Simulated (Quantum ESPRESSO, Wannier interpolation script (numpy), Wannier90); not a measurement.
# 2H CrFI monolayer: intrinsic Hall effects, part 2 of 3

Wanted: a Wannier model of 2H CrFI monolayer with spin–orbit coupling, checked against the run, and its Hall response.

Quantum ESPRESSO and Wannier90; PBE with U = 1.75 eV on Cr, plane waves, spinors with spin–orbit coupling; Wannier interpolation.

So far. Step 3 (Relaxation): Over 13 geometries the lattice constant goes from 3.434 to 3.587 Å and the thickness between the outer atoms from 3.10 to 3.00 Å; the total force ends at 0.0084 eV/Å. Step 4 (SCF on spinors): The run ends ferromagnetic, in the typed pattern.

## (8) Wannier90

Level of this step: PBE+U plane-wave DFT on spinors with spin-orbit coupling, PseudoDojo norm-conserving fully relativistic potentials; Wannier functions (Wannier90).

The subspace is chosen for smoothness across the zone with the frozen states kept; with no localisation steps the functions are the projections of the trial orbitals on that subspace.

Input file w.win:

```
num_wann = 28
num_bands = 94
exclude_bands = 1-8
dis_win_max = 19.81
dis_froz_max = 2.19
dis_num_iter = 100
dis_conv_tol = 1e-7
dis_mix_ratio = 0.8
num_iter = 0
conv_tol = 1e-6
conv_window = 4
num_print_cycles = 50
guiding_centres = true
spinors = true
spn_formatted = true
write_u_matrices = true
begin projections
f=-0.000000,-0.000000,0.521776:s;d
f=0.333333,0.666667,0.582829:s;p
f=0.333333,0.666667,0.395395:s;p
end projections
begin unit_cell_cart
ang
 3.58679183 0.00000000 0.00000000
 -1.79339592 3.10625284 0.00000000
 0.00000000 0.00000000 15.99000000
end unit_cell_cart
begin atoms_frac
Cr -0.00000000 -0.00000000 0.52177623
F 0.33333333 0.66666667 0.58282888
I 0.33333333 0.66666667 0.39539489
end atoms_frac
mp_grid = 5 5 1
begin kpoints
 0.0000000000 0.0000000000 0.0000000000
 0.0000000000 0.2000000000 0.0000000000
 0.0000000000 0.4000000000 0.0000000000
 ... (the rest of the uniform mesh)
end kpoints
```

Command:

```sh
> OMP_NUM_THREADS=1 mpirun -n 4 wannier90.x w > wannier90.out
```

The log of the run:

```text
[excerpt: banners, tables of k-points and intermediate centres left out]
                                    SYSTEM
                                    ------
                              Lattice Vectors (Ang)
                    a_1     3.586792   0.000000   0.000000
                    a_2    -1.793396   3.106253   0.000000
                    a_3     0.000000   0.000000  15.990000
                   Unit Cell Volume:     178.15230  (Ang^3)
                        Reciprocal-Space Vectors (Ang^-1)
                    b_1     1.751756   1.011377  -0.000000
                    b_2     0.000000   2.022754   0.000000
                    b_3     0.000000  -0.000000   0.392945
 *----------------------------------------------------------------------------*
 |   Site       Fractional Coordinate          Cartesian Coordinate (Ang)     |
 +----------------------------------------------------------------------------+
 | cr   1   0.00000   0.00000   0.52178   |    0.00000   0.00000   8.34320    |
 | f    1   0.33333   0.66667   0.58283   |   -0.00000   2.07084   9.31943    |
 | i    1   0.33333   0.66667   0.39539   |   -0.00000   2.07084   6.32236    |
 *----------------------------------------------------------------------------*
                                ------------
[... cut ...]
  WF centre and spread   10  ( -0.000045, -0.137797,  8.281121 )     1.15445921
  WF centre and spread   11  (  0.000000,  0.046294,  8.323265 )     0.76912309
  WF centre and spread   12  ( -0.000012,  0.137470,  8.281100 )     1.15463708
  WF centre and spread   13  ( -0.000016,  2.070845,  9.309268 )     0.48050660
  WF centre and spread   14  ( -0.000018,  2.070846,  9.302278 )     0.47916965
  WF centre and spread   15  ( -0.000000,  2.070835,  9.295949 )     0.60109695
  WF centre and spread   16  ( -0.000004,  2.070838,  9.284039 )     0.63925678
  WF centre and spread   17  (  0.000013,  2.075090,  9.287323 )     0.61593636
  WF centre and spread   18  (  0.000004,  2.084291,  9.290702 )     0.66567229
  WF centre and spread   19  ( -0.000000,  2.066531,  9.287323 )     0.61593635
  WF centre and spread   20  ( -0.000004,  2.057224,  9.290710 )     0.66562969
  WF centre and spread   21  ( -0.000016,  2.070845,  6.332630 )     1.30264549
  WF centre and spread   22  ( -0.000018,  2.070846,  6.328533 )     1.23719563
  WF centre and spread   23  (  0.000000,  2.070835,  6.340070 )     2.44755567
  WF centre and spread   24  ( -0.000041,  2.070859,  6.268491 )     1.89983536
  WF centre and spread   25  (  0.000017,  2.102268,  6.406250 )     2.17361008
  WF centre and spread   26  (  0.000005,  2.094105,  6.311969 )     1.86430628
  WF centre and spread   27  ( -0.000000,  2.037840,  6.406249 )     2.17365440
  WF centre and spread   28  ( -0.000002,  2.046567,  6.311935 )     1.86425297
  Sum of centres and spreads ( -0.000791, 33.130553,224.647088 )    33.95596976
         Spreads (Ang^2)       Omega I      =    24.627723939
        ================       Omega D      =     0.096670434
                               Omega OD     =     9.231575452
    Final Spread (Ang^2)       Omega Total  =    33.955969824
 Writing checkpoint file w.chk... done
 *---------------------------------------------------------------------------*
 |                               PLOTTING                                    |
 *---------------------------------------------------------------------------*
 *===========================================================================*
 *===========================================================================*
 All done: wannier90 exiting
```

Wannier90's subspace iteration was stopped at its cap, which is common practice; the check of the interpolation is the first test of the model.

Numbers from this step:

```
gauge-invariant spread : 24.63 Å²
diagonal spread        : 0.09667 Å²
off-diagonal spread    : 9.232 Å²
total spread           : 33.96 Å²
```

## (9) Check of the interpolation

Before any sum the model is held against the path.

Input file w.win:

```
(the same file with)
geninterp = true
```

Command:

```sh
> OMP_NUM_THREADS=1 postw90.x w > geninterp.out
```

The log of the run:

```text
[excerpt: banners, tables of k-points and intermediate centres left out]
                                    SYSTEM
                                    ------
                              Lattice Vectors (Ang)
                    a_1     3.586792   0.000000   0.000000
                    a_2    -1.793396   3.106253   0.000000
                    a_3     0.000000   0.000000  15.990000
                   Unit Cell Volume:     178.15230  (Ang^3)
                        Reciprocal-Space Vectors (Ang^-1)
                    b_1     1.751756   1.011377  -0.000000
                    b_2     0.000000   2.022754   0.000000
                    b_3     0.000000  -0.000000   0.392945
 *----------------------------------------------------------------------------*
 |   Site       Fractional Coordinate          Cartesian Coordinate (Ang)     |
 +----------------------------------------------------------------------------+
 | cr   1   0.00000   0.00000   0.52178   |    0.00000   0.00000   8.34320    |
 | f    1   0.33333   0.66667   0.58283   |   -0.00000   2.07084   9.31943    |
 | i    1   0.33333   0.66667   0.39539   |   -0.00000   2.07084   6.32236    |
 *----------------------------------------------------------------------------*
 *-------------------------------- POSTW90 -----------------------------------*
 |  Number of Wannier Functions               :                28             |
 |  Number of electrons per state             :                 1             |
 |  Scissor shift applied to conduction bands :             0.000             |
 |  Number of valence bands                   :       not defined             |
 |  Fermi energy (eV)                         :             0.000             |
 |  Output verbosity (1=low, 5=high)          :                 1             |
[... cut ...]
 *----------------------------------------------------------------------------*
 *----------------------------------------------------------------------------*
 *------------------------Generic Band Interpolation--------------------------*
 |  Compute Properties at given k-points      :                 T             |
 |  Calculate band gradients                  :                 F             |
 |  Write data into a single file             :                 T             |
 *----------------------------------------------------------------------------*
 *---------------------------------- K-MESH ----------------------------------*
 +----------------------------------------------------------------------------+
 |                    Distance to Nearest-Neighbour Shells                    |
 |                    ------------------------------------                    |
 |          Shell             Distance (Ang^-1)          Multiplicity         |
 |          -----             -----------------          ------------         |
 +----------------------------------------------------------------------------+
 | The b-vectors are chosen automatically                                     |
 | The following shells are used:                       1,  2                 |
 +----------------------------------------------------------------------------+
 |                        Shell   # Nearest-Neighbours                        |
 |                        -----   --------------------                        |
 |                          1               2                                 |
 |                          2               6                                 |
 +----------------------------------------------------------------------------+
 | Completeness relation is fully satisfied [Eq. (B1), PRB 56, 12847 (1997)]  |
 +----------------------------------------------------------------------------+
 |                  b_k Vectors (Ang^-1) and Weights (Ang^2)                  |
 |                  ----------------------------------------                  |
 |            No.         b_k(x)      b_k(y)      b_k(z)        w_b           |
 |            ---        --------------------------------     --------        |
 +----------------------------------------------------------------------------+
 |                           b_k Directions (Ang^-1)                          |
 |                           -----------------------                          |
 |            No.           x           y           z                         |
 |            ---        --------------------------------                     |
 +----------------------------------------------------------------------------+
 Reading restart information from file w.chk :
 written on   at 02:36:10 ... done
 *---------------------------------------------------------------------------*
 |                      Generic Band Interpolation routines                  |
 *---------------------------------------------------------------------------*
 |                                All done.                                  |
 *---------------------------------------------------------------------------*
 *===========================================================================*
 *===========================================================================*
 All done: postw90 exiting
```

Wannier model against the run's bands. The electronic bands at the labelled points (eV, zero at the Fermi level; # counts the bands kept):

| point | #13 | #14 | #15 | #16 | #17 | #18 | #19 | #20 |
| --- | --- | --- | --- | --- | --- | --- | --- | --- |
| Γ | -0.51 | -0.48 | -0.02 | 0.22 | 0.96 | 1.78 | 2.58 | 4.30 |
| halfway | -1.12 | -0.80 | -0.65 | -0.43 | 0.36 | 3.35 | 3.49 | 4.42 |
| M | -1.67 | -1.15 | -0.91 | -0.04 | 0.32 | 2.68 | 4.47 | 4.64 |
| halfway | -1.61 | -1.27 | -0.83 | -0.05 | 0.07 | 3.13 | 4.48 | 4.65 |
| K | -1.64 | -1.34 | -0.74 | -0.27 | 0.15 | 3.40 | 4.54 | 4.66 |
| halfway | -1.60 | -0.86 | -0.70 | -0.40 | 0.15 | 3.39 | 4.19 | 4.42 |
| Γ | -0.51 | -0.48 | -0.02 | 0.22 | 0.96 | 1.78 | 2.58 | 4.30 |

The same for DFT:

| point | #13 | #14 | #15 | #16 | #17 | #18 | #19 | #20 |
| --- | --- | --- | --- | --- | --- | --- | --- | --- |
| Γ | -0.51 | -0.48 | -0.02 | 0.22 | 0.96 | 1.78 | 2.58 | 3.87 |
| M | -1.67 | -1.16 | -0.91 | -0.06 | 0.32 | 2.70 | 3.32 | 3.62 |
| K | -1.64 | -1.35 | -0.74 | -0.25 | 0.18 | 3.08 | 3.83 | 4.22 |
| Γ | -0.51 | -0.48 | -0.02 | 0.22 | 0.96 | 1.78 | 2.58 | 3.87 |

Read from the output:

```
miss along the path near the Fermi energy, r.m.s.  : 0.0094 eV
miss along the path near the Fermi energy, largest : 0.0317 eV
```

## (10) Hall conductivity by postw90

postw90 sums the same curvature point by point at zero temperature, here on a coarse mesh as a check of size and sign.

Input file w.win:

```
(the same file with)
berry = true
berry_task = ahc
berry_kmesh = 50 50 1
berry_curv_adpt_kmesh = 3
berry_curv_adpt_kmesh_thresh = 100
fermi_energy_min = -1.8070
fermi_energy_max = 0.1930
fermi_energy_step = 0.1
```

Command:

```sh
> OMP_NUM_THREADS=1 mpirun -n 4 postw90.x w > ahc.out
```

The log of the run:

```text
[excerpt: banners, tables of k-points and intermediate centres left out]
                                    SYSTEM
                                    ------
                              Lattice Vectors (Ang)
                    a_1     3.586792   0.000000   0.000000
                    a_2    -1.793396   3.106253   0.000000
                    a_3     0.000000   0.000000  15.990000
                   Unit Cell Volume:     178.15230  (Ang^3)
                        Reciprocal-Space Vectors (Ang^-1)
                    b_1     1.751756   1.011377  -0.000000
                    b_2     0.000000   2.022754   0.000000
                    b_3     0.000000  -0.000000   0.392945
 *----------------------------------------------------------------------------*
 |   Site       Fractional Coordinate          Cartesian Coordinate (Ang)     |
 +----------------------------------------------------------------------------+
 | cr   1   0.00000   0.00000   0.52178   |    0.00000   0.00000   8.34320    |
 | f    1   0.33333   0.66667   0.58283   |   -0.00000   2.07084   9.31943    |
 | i    1   0.33333   0.66667   0.39539   |   -0.00000   2.07084   6.32236    |
 *----------------------------------------------------------------------------*
 *-------------------------------- POSTW90 -----------------------------------*
 |  Number of Wannier Functions               :                28             |
 |  Number of electrons per state             :                 1             |
 |  Scissor shift applied to conduction bands :             0.000             |
 |  Number of valence bands                   :       not defined             |
 |  Fermi energy     :      21 steps from   -1.807 to    0.193 eV             |
 |  Output verbosity (1=low, 5=high)          :                 1             |
[... cut ...]
 ==========    -0.0986    -0.0707  -430.8500
 Fermi energy (ev):   -0.8070
  Points triggering refinement:    7( 0.28%)
 AHC (S/cm)       x          y          z
 ==========     0.0038    -0.0111  -671.7321
 Fermi energy (ev):   -0.7070
  Points triggering refinement:    0( 0.00%)
 AHC (S/cm)       x          y          z
 ==========     0.0212    -0.1322  -325.5251
 Fermi energy (ev):   -0.6070
  Points triggering refinement:    0( 0.00%)
 AHC (S/cm)       x          y          z
 ==========     0.0809     0.1821  -235.9766
 Fermi energy (ev):   -0.5070
  Points triggering refinement:    0( 0.00%)
 AHC (S/cm)       x          y          z
 ==========    -0.1056     0.1139  -183.3381
 Fermi energy (ev):   -0.4070
  Points triggering refinement:    0( 0.00%)
 AHC (S/cm)       x          y          z
 ==========    -0.0485     0.1010  -132.9506
 Fermi energy (ev):   -0.3070
  Points triggering refinement:    0( 0.00%)
 AHC (S/cm)       x          y          z
 ==========    -0.0289    -0.1300   -95.2843
 Fermi energy (ev):   -0.2070
  Points triggering refinement:    0( 0.00%)
 AHC (S/cm)       x          y          z
 ==========    -0.0243    -0.1529   -57.3575
 Fermi energy (ev):   -0.1070
  Points triggering refinement:    0( 0.00%)
 AHC (S/cm)       x          y          z
 ==========    -0.0174    -0.0145   -32.2471
 Fermi energy (ev):   -0.0070
  Points triggering refinement:    0( 0.00%)
 AHC (S/cm)       x          y          z
 ==========    -0.0062    -0.1025   -10.4092
 Fermi energy (ev):    0.0930
  Points triggering refinement:    0( 0.00%)
 AHC (S/cm)       x          y          z
 ==========     0.0001    -0.0637    -3.0759
 Fermi energy (ev):    0.1930
  Points triggering refinement:    0( 0.00%)
 AHC (S/cm)       x          y          z
 ==========     0.0000    -0.0000    -0.0000
 *===========================================================================*
 *===========================================================================*
 All done: postw90 exiting
```

T = 0 K, mesh [50, 50, 1]. Anomalous Hall conductivity, xy against shift of the Fermi energy, zero at the Fermi energy typed for the model:

| shift of the Fermi energy (eV) | anomalous Hall conductivity, xy (e²/h) |
| --- | --- |
| -1.000 | 0.568 |
| -0.900 | 0.572 |
| -0.800 | 0.464 |
| -0.700 | 0.958 |
| -0.600 | 0.797 |
| -0.500 | 0.29 |
| -0.400 | -0.428 |
| -0.300 | -0.733 |
| -0.200 | -1.19 |
| -0.100 | -1.78 |
| 0.000 | -2.77 |
| 0.100 | -1.34 |
| 0.200 | -0.974 |
| 0.300 | -0.757 |
| 0.400 | -0.549 |
| 0.500 | -0.393 |
| 0.600 | -0.237 |
| 0.700 | -0.133 |
| 0.800 | -0.043 |
| 0.900 | -0.013 |
| 1.000 | 0 |

The scan is centred on the Fermi energy typed for the model. At zero temperature and on this coarse mesh it is a rough check: at zero shift it gives -2.772 against -2.787 from the script's dense sum, whose Fermi energy is moved by +30 meV.

[end of part 2 of 3]

[Logs and program files are shortened in this print: banners, set-up blocks, solver, clock and traceback lines can be left out without a mark of their own.]

[Logs are printed without paths, hosts, clocks, repeated set-up lines and the standing remarks that a program may print on its own settings, such as how far it seeks lower states.]

[Hosts, paths, dates, database ids (printed as entryN), source tags and the programs' standing remarks are cut or masked in the printed files.]

[Where a cell is said to come from a database of computed structures, the database is the Materials Project.]

[Lattice constants of own cells that a recipe calls measured were typed without a cited source.]

[This study's Quantum ESPRESSO runs used version 7.5.]
